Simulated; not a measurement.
The crystal is Te2Mo (2H monolayer).

The cell holds 3 atoms: 1 Mo and 2 Te. Its edges and angles: a = 3.555 Å, b = 3.555 Å, c = 30.400 Å, α = 90.0°, β = 90.0°, γ = 120.0°. Vacuum lies along c.

```xyz
3
Lattice="3.5552 0.0000 0.0000 -1.7776 3.0789 0.0000 0.0000 0.0000 30.4000" Properties=species:S:1:pos:R:3
Mo    0.0000    2.0526   15.2000
Te    1.7776    1.0263   17.0077
Te    1.7776    1.0263   13.3923
```

The structure was relaxed with PBE. The runs that relaxed it are not among those shown. Spin-orbit coupling is left out unless a run names it. PAW set soft_1, made with PBE.

Gaps computed with an electronic-structure code without a self-energy: PBE 1.08 eV, PBE+SOC 0.94 eV, HSE06 1.49 eV and PBE0 2.15 eV.

**Question.** Estimate the G0W0@PBE gap with 9×9×1 mesh, 871 empty bands, screening to 110 eV, default PAW files.

About 1.60 eV: on its mesh the run moves the gap from 1.08 eV by +0.53 eV. Among the scalar-relativistic levels given, HSE06 is nearest (−0.11 eV). Spin-orbit coupling is not in that value; its −0.13 eV at the PBE level would bring it to about 1.47 eV. Bands and cutoff are finite, so the gap is not at the basis limit. The miss can reach some tenths of an eV and take either sign; the mesh is an error of its own. The mesh in the plane is coarse for a sheet; gap and any exciton binding can still move on denser ones. The many-body steps are scalar-relativistic: spin-orbit coupling is not in them.

Measured cost of this study's runs, whether or not they are used above (Te2Mo, 3 atoms, cutoff 420 eV), all on 1 × NVIDIA H100 80GB HBM3 (shared by up to 6 runs) with 3 threads of AMD EPYC 7R13 (Zen 3), shared host:

| run | level | k-mesh | empty bands | screening cutoff | frequencies | wall time |
| --- | --- | --- | --- | --- | --- | --- |
| SCF and bands | PBE | 6×6×1 | – | – | – | 21 s |
| G0W0 | PBE | 9×9×1 | 871 | 110 eV | contour deformation | 2.5 min |
| SCF and bands | HSE06 | 6×6×1 | – | – | – | 33 s |
| SCF and bands | PBE, spin-orbit | 9×9×1 | – | – | – | 19 s |
| SCF and bands | PBE0 | 6×6×1 | – | – | – | 60 s |

[Paths, hosts, dates, memory and timing lines, banners, echoed tables and standing remarks are left out of the program output.]

[Logs are printed without paths, hosts, clocks, repeated set-up lines and the standing remarks that a program may print on its own settings, such as how far it seeks lower states.]

[Runs of the session that timed out or met a known fault of the program may be left out.]

[Cells called generated may have been cut or substituted from an entry of the Crystallography Open Database or the Materials Project.]

[Hosts, paths, dates, database ids (printed as entryN), source tags and the programs' standing remarks are cut or masked in the printed files.]
